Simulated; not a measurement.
System: Ru-Os-Os-Os-Ru stack of (111) layers.

The cell holds 5 atoms: 2 Ru and 3 Os. Cell: a = 2.677 Å, b = 2.677 Å, c = 41.498 Å, α = 90.0°, β = 90.0°, γ = 120.0°. Vacuum lies along c.

```xyz
5
Lattice="2.6774 0.0000 0.0000 -1.3387 2.3187 0.0000 0.0000 0.0000 41.4981" Properties=species:S:1:pos:R:3
Ru    0.0000    0.0000    5.6038
Os    0.0000    1.5458    7.6957
Os    1.3387    0.7729    9.9245
Os    0.0000    0.0000   12.1534
Ru    0.0000    1.5458   14.2452
```

Method: DFT PBEsol, scalar-relativistic, plane waves, PAW; PAW set soft_1. Run with cutoff 420 eV, 9×9×1 k-mesh, Methfessel-Paxton occupations, smearing width 0.2 eV, 24×24×1 scattering mesh, 3×3×1 q-mesh, PAW set soft 1. Values taken over the cell's volume include its vacuum. No spin–orbit coupling, which matters for Os. The structure is a hand-built model.

Q: What does the calculation give for the Eliashberg function α²F against phonon energy?

λ = 2∫α²F(ω)/ω dω weights soft modes most: the lower half of the spectrum holds 6 % of the area but 9 % of λ. The coupling constant from the curve is λ = 0.78; modes below 18.2 meV give half. Distinct peaks of the Eliashberg function α²F (α²F) stand at 17.0, 17.8, 18.7, 21.2 and 26.4 meV; the one at 26.4 meV is strongest.

The Eliashberg function α²F has structure finer than the step of the table below, so its rows give means over 1 meV, whole bins alone (the curve runs from 0.107 to 27.2 meV). Peaks (meV: height): α²F 12.7: 0.442, 17.0: 0.742, 17.8: 1.17, 18.7: 1.35, 21.2: 0.527, 23.2: 0.507, 26.4: 1.48; Ru 18.7: 0.644, 23.2: 0.366, 26.4: 1.20; Os 12.7: 0.403, 16.1: 0.581, 17.0: 0.612, 17.8: 0.830, 18.7: 0.701, 20.0: 0.441, 21.2: 0.294.

Table of Eliashberg function α²F by phonon energy; means over each step:

```csv
phonon energy (meV),α²F,Ru,Os
1,1.4e-4,2.2e-5,9.2e-5
2,8.5e-4,2.3e-4,6.3e-4
3,0.00218,6.0e-4,0.00160
4,0.00350,9.4e-4,0.00252
5,0.00476,0.00127,0.00347
6,0.00541,0.00143,0.00397
7,0.00743,0.00214,0.00528
8,0.0100,0.00296,0.00704
9,0.0120,0.00333,0.00866
10,0.0178,0.00467,0.0131
11,0.0260,0.00639,0.0196
12,0.0681,0.0105,0.0576
13,0.242,0.0294,0.213
14,0.309,0.0682,0.241
15,0.521,0.115,0.406
16,0.561,0.0935,0.467
17,0.631,0.116,0.515
18,0.999,0.343,0.655
19,0.978,0.480,0.499
20,0.595,0.221,0.374
21,0.412,0.188,0.224
22,0.361,0.178,0.182
23,0.419,0.301,0.117
24,0.101,0.0724,0.0283
25,0.0424,0.0365,0.00598
26,0.516,0.421,0.0948
```

Cost of the run (DFPT phonons and electron-phonon coupling, PBEsol, Os3Ru2, 5 atoms, k-mesh 9×9×1, cutoff 420 eV, q-mesh 3×3×1, dense mesh 24×24×1): 14 min of wall time on 4 threads of Arm Neoverse V1, shared host.

[Logs are printed without paths, hosts, clocks, repeated set-up lines and the standing remarks that a program may print on its own settings, such as how far it seeks lower states.]

[Hosts, paths, dates, database ids (printed as entryN), source tags and the programs' standing remarks are cut or masked in the printed files.]
